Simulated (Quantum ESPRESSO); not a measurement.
# In2Te2, 1 layer: a series in biaxial strain, part 2 of 7

Aim: how the results for In2Te2, 1 layer change with biaxial strain.

Quantum ESPRESSO 7.5; plane-wave DFT, PBE, GBRV ultrasoft pseudopotentials.

So far. Step 2 (Relaxing cell and ions of the reference):  The last row is no step: it is a fresh SCF in the final cell with a new plane-wave basis, +1 meV from the row before.

## 3. Relaxing the ions, -4 %

m0.relax.in reads:

```
&control
  prefix = 'm0.relax'
  outdir = './out'
  pseudo_dir = './pseudo'
  nstep = 40
  forc_conv_thr = 0.0003
  calculation = 'relax'
  tstress = .true.
/
&system
  ibrav = 0
  nat = 4
  ntyp = 2
  ecutwfc = 50
  ecutrho = 250
  occupations = 'smearing'
  smearing = 'fd'
  degauss = 0.002
/
&electrons
  conv_thr = 1e-09
  mixing_beta = 0.4
  electron_maxstep = 120
  mixing_mode = 'plain'
/
&ions
/
ATOMIC_SPECIES
  Te  127.6000  te_pbe_v1.uspp.F.UPF
  In  114.8180  in_pbe_v1.4.uspp.F.UPF
CELL_PARAMETERS angstrom
  4.20171493536000 0.00000000000000 0.00000000000000
  -2.10085746816000 3.63879187392000 0.00000000000000
  0.00000000000000 0.00000000000000 20.29933350300000
ATOMIC_POSITIONS crystal
  Te  0.333333333300 0.666666666700 0.362087845600
  In  0.000000000000 0.000000000000 0.430525210500
  In  0.000000000000 0.000000000000 0.569474789500
  Te  0.333333333300 0.666666666700 0.637912154400
K_POINTS automatic
  12 12 1 0 0 0
```

On the command line:

```console
$ OMP_NUM_THREADS=1 mpirun -n 8 pw.x -nk 8 -in m0.relax.in > m0.relax.out
```

The log of the run:

```text
[banner, memory and clock lines left out]
Program PWSCF v.7.5 starts
[citation notice left out]

[...]
Message from routine setup:
[...]
bravais-lattice index     =            0
     lattice parameter (alat)  =       7.9401  a.u.
     unit-cell volume          =    2094.4123 (a.u.)^3
     number of atoms/cell      =            4
     number of atomic types    =            2
     number of electrons       =        38.00
     number of Kohn-Sham states=           23
     kinetic-energy cutoff     =      50.0000  Ry
     charge density cutoff     =     250.0000  Ry
     scf convergence threshold =      1.0E-09
     mixing beta               =       0.4000
     number of iterations used =            8  plain     mixing
     energy convergence thresh.=      1.0E-04
     force convergence thresh. =      3.0E-04
     Exchange-correlation=  SLA  PW   PBX  PBC
                           (   1   4   3   4   0   0   0)
     nstep                     =           40

[...]
PseudoPot. # 1 for Te read from file:
     ./pseudo/te_pbe_v1.uspp.F.UPF
     Pseudo is Ultrasoft + core correction, Zval =  6.0
     Generated by new atomic code, or converted to UPF format
     Using radial grid of  891 points,  5 beta functions with:
                l(1) =   0
                l(2) =   0
                l(3) =   1
                l(4) =   1
                l(5) =   2
     Q(r) pseudized with  6 coefficients,  rinner =    1.800   1.800   1.800
                                                       1.800   1.800

     PseudoPot. # 2 for In read from file:
     ./pseudo/in_pbe_v1.4.uspp.F.UPF
     Pseudo is Ultrasoft + core correction, Zval = 13.0
     Generated by new atomic code, or converted to UPF format
     Using radial grid of  889 points,  6 beta functions with:
                l(1) =   0
                l(2) =   0
                l(3) =   1
                l(4) =   1
                l(5) =   2
                l(6) =   2
     Q(r) pseudized with  6 coefficients,  rinner =    1.400   1.400   1.400
                                                       1.400   1.400

     atomic species   valence    mass     pseudopotential
     Te                6.00   127.60000     Te( 1.00)
     In               13.00   114.81800     In( 1.00)

     12 Sym. Ops. (no inversion) found

[...]
number of k points=    19  Fermi-Dirac smearing, width (Ry)=  0.0020
[...]
Dense  grid:   139525 G-vectors     FFT dimensions: (  40,  40, 200)

     Smooth grid:    99839 G-vectors     FFT dimensions: (  36,  36, 180)

     Initial potential from superposition of free atoms

     starting charge      34.9996, renormalised to      38.0000

     negative rho (up, down):  4.445E-04 0.000E+00
     Starting wfcs are   26 randomized atomic wfcs

     per-process dynamical memory:   101.2 Mb

     Self-consistent Calculation

     iteration #  1     ecut=    50.00 Ry     beta= 0.40
     Davidson diagonalization with overlap
     ethr =  1.00E-02,  avg # of iterations =  3.1

     negative rho (up, down):  3.997E-04 0.000E+00

     total energy              =    -319.14862889 Ry
     estimated scf accuracy    <       4.18157307 Ry

     iteration #  2     ecut=    50.00 Ry     beta= 0.40
[...]
negative rho (up, down):  4.305E-04 0.000E+00

[...]
total energy              =    -319.98593791 Ry
     estimated scf accuracy    <       0.18664928 Ry

     iteration #  3     ecut=    50.00 Ry     beta= 0.40
[...]
negative rho (up, down):  4.608E-04 0.000E+00

[...]
total energy              =    -320.03070519 Ry
     estimated scf accuracy    <       0.12148584 Ry

     iteration #  4     ecut=    50.00 Ry     beta= 0.40
[...]
negative rho (up, down):  4.780E-04 0.000E+00

[...]
total energy              =    -320.04541668 Ry
     estimated scf accuracy    <       0.00751024 Ry

     iteration #  5     ecut=    50.00 Ry     beta= 0.40
[...]
negative rho (up, down):  4.838E-04 0.000E+00

[...]
total energy              =    -320.04642328 Ry
     estimated scf accuracy    <       0.00034182 Ry

     iteration #  6     ecut=    50.00 Ry     beta= 0.40
[...]
negative rho (up, down):  4.850E-04 0.000E+00

[...]
total energy              =    -320.04652158 Ry
     estimated scf accuracy    <       0.00002734 Ry

[...]
iteration # 10     ecut=    50.00 Ry     beta= 0.40
[...]
negative rho (up, down):  4.909E-04 0.000E+00

[...]
total energy              =    -320.04653051 Ry
     estimated scf accuracy    <       0.00000002 Ry

     iteration # 11     ecut=    50.00 Ry     beta= 0.40
[...]
negative rho (up, down):  4.913E-04 0.000E+00

[...]
total energy              =    -320.04653052 Ry
     estimated scf accuracy    <       0.00000002 Ry

     iteration # 12     ecut=    50.00 Ry     beta= 0.40
[...]
negative rho (up, down):  4.916E-04 0.000E+00

[...]
total energy              =    -320.04653052 Ry
     estimated scf accuracy    <          5.0E-09 Ry

     iteration # 13     ecut=    50.00 Ry     beta= 0.40
[...]
negative rho (up, down):  4.920E-04 0.000E+00

[...]
End of self-consistent calculation

          k = 0.0000 0.0000 0.0000 ( 12405 PWs)   bands (ev):

   -14.7491 -14.6044 -14.6044 -14.5245 -14.5245 -14.5194 -14.5194 -14.3601
   -14.3601 -14.2646 -11.8625 -11.7344  -5.7317  -3.6492  -0.7601  -0.7601
    -0.6724  -0.6531  -0.6531   1.3032   2.1465   3.5926   3.5926

          k = 0.0000 0.0962 0.0000 ( 12449 PWs)   bands (ev):

   -14.7477 -14.6139 -14.6038 -14.5319 -14.5211 -14.5205 -14.5169 -14.3657
   -14.3606 -14.2589 -11.7981 -11.6714  -5.7011  -3.6533  -1.2764  -1.1514
    -0.8725  -0.7525  -0.6200   1.6925   2.5411   3.3326   3.7113

[...]
the Fermi energy is     0.2773 ev

!    total energy              =    -320.04653052 Ry
     estimated scf accuracy    <          1.8E-10 Ry
     smearing contrib. (-TS)   =      -0.00000000 Ry
     internal energy E=F+TS    =    -320.04653052 Ry

     The total energy is F=E-TS. E is the sum of the following terms:
[...]
0.00000000   0.00000000   0.00005173            0.00        0.00        7.61

     BFGS Geometry Optimization
     Energy error            =      2.2E-03 Ry
     Gradient error          =      2.4E-02 Ry/Bohr

     number of scf cycles    =   1
     number of bfgs steps    =   0

     energy             new  =    -320.0465305228 Ry

     new trust radius        =       0.0241738892 bohr
     new conv_thr            =       0.0000000010 Ry

ATOMIC_POSITIONS (crystal)
Te               0.3333333333        0.6666666667        0.3614957769
In               0.0000000000        0.0000000000        0.4311553923
In               0.0000000000        0.0000000000        0.5688446077
Te               0.3333333333        0.6666666667        0.6385042231

[...]
NEW-OLD atomic charge density approx. for the potential

     negative rho (up, down):  4.791E-04 0.000E+00

     per-process dynamical memory:   136.8 Mb

[...]
!    total energy              =    -320.04833852 Ry
[...]
Total force =     0.030372     Total SCF correction =     0.000030
[...]
number of bfgs steps    =   1
[...]
energy             new  =    -320.0483385211 Ry
[...]
new trust radius        =       0.0265912781 bohr
[...]
!    total energy              =    -320.04942038 Ry
[...]
Total force =     0.015297     Total SCF correction =     0.000029
[...]
number of bfgs steps    =   2
[...]
energy             new  =    -320.0494203849 Ry
[...]
new trust radius        =       0.0298883364 bohr
[...]
!    total energy              =    -320.04982953 Ry
[...]
Total force =     0.010555     Total SCF correction =     0.000003
[...]
number of bfgs steps    =   3
[...]
energy             new  =    -320.0498295350 Ry
[...]
new trust radius        =       0.0129602126 bohr
[...]
!    total energy              =    -320.04995974 Ry
[...]
Total force =     0.010488     Total SCF correction =     0.000022
[...]
number of bfgs steps    =   4
[...]
energy             new  =    -320.0499597354 Ry
[...]
new trust radius        =       0.0142562339 bohr
[...]
!    total energy              =    -320.05011713 Ry
[...]
Total force =     0.009433     Total SCF correction =     0.000021
[...]
number of bfgs steps    =   5
[...]
energy             new  =    -320.0501171313 Ry
[...]
new trust radius        =       0.0213843508 bohr
[...]
!    total energy              =    -320.05032282 Ry
[...]
Total force =     0.006800     Total SCF correction =     0.000014
[...]
number of bfgs steps    =   6
[...]
energy             new  =    -320.0503228235 Ry
[...]
new trust radius        =       0.0320765262 bohr
[...]
!    total energy              =    -320.05047923 Ry
[...]
Total force =     0.001905     Total SCF correction =     0.000021
[...]
number of bfgs steps    =   7
[...]
energy             new  =    -320.0504792336 Ry
[...]
new trust radius        =       0.0044237543 bohr
[...]
!    total energy              =    -320.05048475 Ry
[...]
Total force =     0.000548     Total SCF correction =     0.000005
[...]
number of bfgs steps    =   8
[...]
energy             new  =    -320.0504847529 Ry
[...]
new trust radius        =       0.0007425037 bohr
[...]
Self-consistent Calculation

     iteration #  1     ecut=    50.00 Ry     beta= 0.40
     Davidson diagonalization with overlap
     ethr =  1.00E-06,  avg # of iterations =  2.0

     Threshold (ethr) on eigenvalues was too large:
     Diagonalizing with lowered threshold

     Davidson diagonalization with overlap
     ethr =  3.35E-09,  avg # of iterations =  4.0

     negative rho (up, down):  4.796E-04 0.000E+00

     total energy              =    -320.05048470 Ry
     estimated scf accuracy    <       0.00000105 Ry

[...]
iteration #  6     ecut=    50.00 Ry     beta= 0.40
[...]
negative rho (up, down):  4.795E-04 0.000E+00

[...]
End of self-consistent calculation

          k = 0.0000 0.0000 0.0000 ( 12405 PWs)   bands (ev):

   -14.7561 -14.5937 -14.5937 -14.5133 -14.5133 -14.5050 -14.5050 -14.3513
   -14.3513 -14.2426 -11.6770 -11.5678  -5.8554  -3.7606  -0.8570  -0.5910
    -0.5910  -0.4933  -0.4933   1.3021   2.2910   3.6384   3.6384

          k = 0.0000 0.0962 0.0000 ( 12449 PWs)   bands (ev):

   -14.7547 -14.6018 -14.5936 -14.5143 -14.5105 -14.5104 -14.5018 -14.3563
   -14.3517 -14.2385 -11.6158 -11.5076  -5.8214  -3.7572  -1.1089  -0.9855
    -0.7945  -0.6992  -0.5889   1.6546   2.6697   3.3565   3.7336

[...]
the Fermi energy is     0.2323 ev

!    total energy              =    -320.05048515 Ry
     estimated scf accuracy    <          9.9E-12 Ry
     smearing contrib. (-TS)   =      -0.00000000 Ry
     internal energy E=F+TS    =    -320.05048515 Ry

     The total energy is F=E-TS. E is the sum of the following terms:
     one-electron contribution =   -1009.16443232 Ry
     hartree contribution      =     519.92624206 Ry
     xc contribution           =    -104.45254754 Ry
     ewald contribution        =     273.64025264 Ry

     convergence has been achieved in   6 iterations

     negative rho (up, down):  4.795E-04 0.000E+00

     Forces acting on atoms (cartesian axes, Ry/au):

     atom    1 type  1   force =     0.00000000    0.00000000    0.00005281
     atom    2 type  2   force =     0.00000000   -0.00000000   -0.00004051
     atom    3 type  2   force =     0.00000000    0.00000000    0.00004051
     atom    4 type  1   force =     0.00000000    0.00000000   -0.00005281

     Total force =     0.000094     Total SCF correction =     0.000010
     SCF correction compared to forces is large: reduce conv_thr to get better values

     Computing stress (Cartesian axis) and pressure

     negative rho (up, down):  4.795E-04 0.000E+00
          total   stress  (Ry/bohr**3)                   (kbar)     P=        8.02
   0.00008264   0.00000000   0.00000000           12.16        0.00        0.00
   0.00000000   0.00008264   0.00000000            0.00       12.16        0.00
   0.00000000   0.00000000  -0.00000165            0.00        0.00       -0.24

     Energy error            =      4.0E-07 Ry
     Gradient error          =      5.3E-05 Ry/Bohr

     bfgs converged in  10 scf cycles and   9 bfgs steps
     (criteria: energy <  1.0E-04 Ry, force <  3.0E-04 Ry/Bohr)

     End of BFGS Geometry Optimization

     Final energy             =    -320.0504851526 Ry

     File ./out/m0.relax.bfgs deleted, as requested
Begin final coordinates

ATOMIC_POSITIONS (crystal)
Te               0.3333333333        0.6666666667        0.3578435971
In              -0.0000000000       -0.0000000000        0.4308387352
In               0.0000000000        0.0000000000        0.5691612648
Te               0.3333333333        0.6666666667        0.6421564029
End final coordinates

[...]
```

Elapsed: 3.5 min, on 8 MPI ranks of Arm Neoverse V1, shared host; peak memory 1.6 GiB.

Step by step:

| step | energy less that of the first step (eV) | largest force (eV/Å) |
| --- | --- | --- |
| 1 | 0.0000 | 0.6215 |
| 2 | -0.0246 | 0.4280 |
| 3 | -0.0393 | 0.2674 |
| 4 | -0.0449 | 0.1494 |
| 5 | -0.0467 | 0.1711 |
| 6 | -0.0488 | 0.1620 |
| 7 | -0.0516 | 0.1210 |
| 8 | -0.0537 | 0.0337 |
| 9 | -0.0538 | 0.0085 |
| 10 | -0.0538 | 0.0014 |

The atoms that moved most (Å):

| atom | dx | dy | dz | length |
| --- | --- | --- | --- | --- |
| Te1 | 0.000 | 0.000 | -0.086 | 0.086 |
| Te4 | 0.000 | 0.000 | 0.086 | 0.086 |
| In2 | 0.000 | 0.000 | 0.006 | 0.006 |
| In3 | 0.000 | 0.000 | -0.006 | 0.006 |

The relaxation lowers the energy by 13 meV an atom.

This step gave:

* free energy: -4354.5087 eV
* Fermi energy: 0.2323 eV

[end of part 2 of 7]

[Logs are printed without paths, hosts, clocks, repeated set-up lines and the standing remarks that a program may print on its own settings, such as how far it seeks lower states.]

[Hosts, paths, dates, database ids (printed as entryN), source tags and the programs' standing remarks are cut or masked in the printed files.]

[Maps of the electrostatic potential energy from the unnamed code leave out the sawtooth potential of an applied field or a dipole correction, so their vacuum need not be flat; planar profiles and work functions include it.]
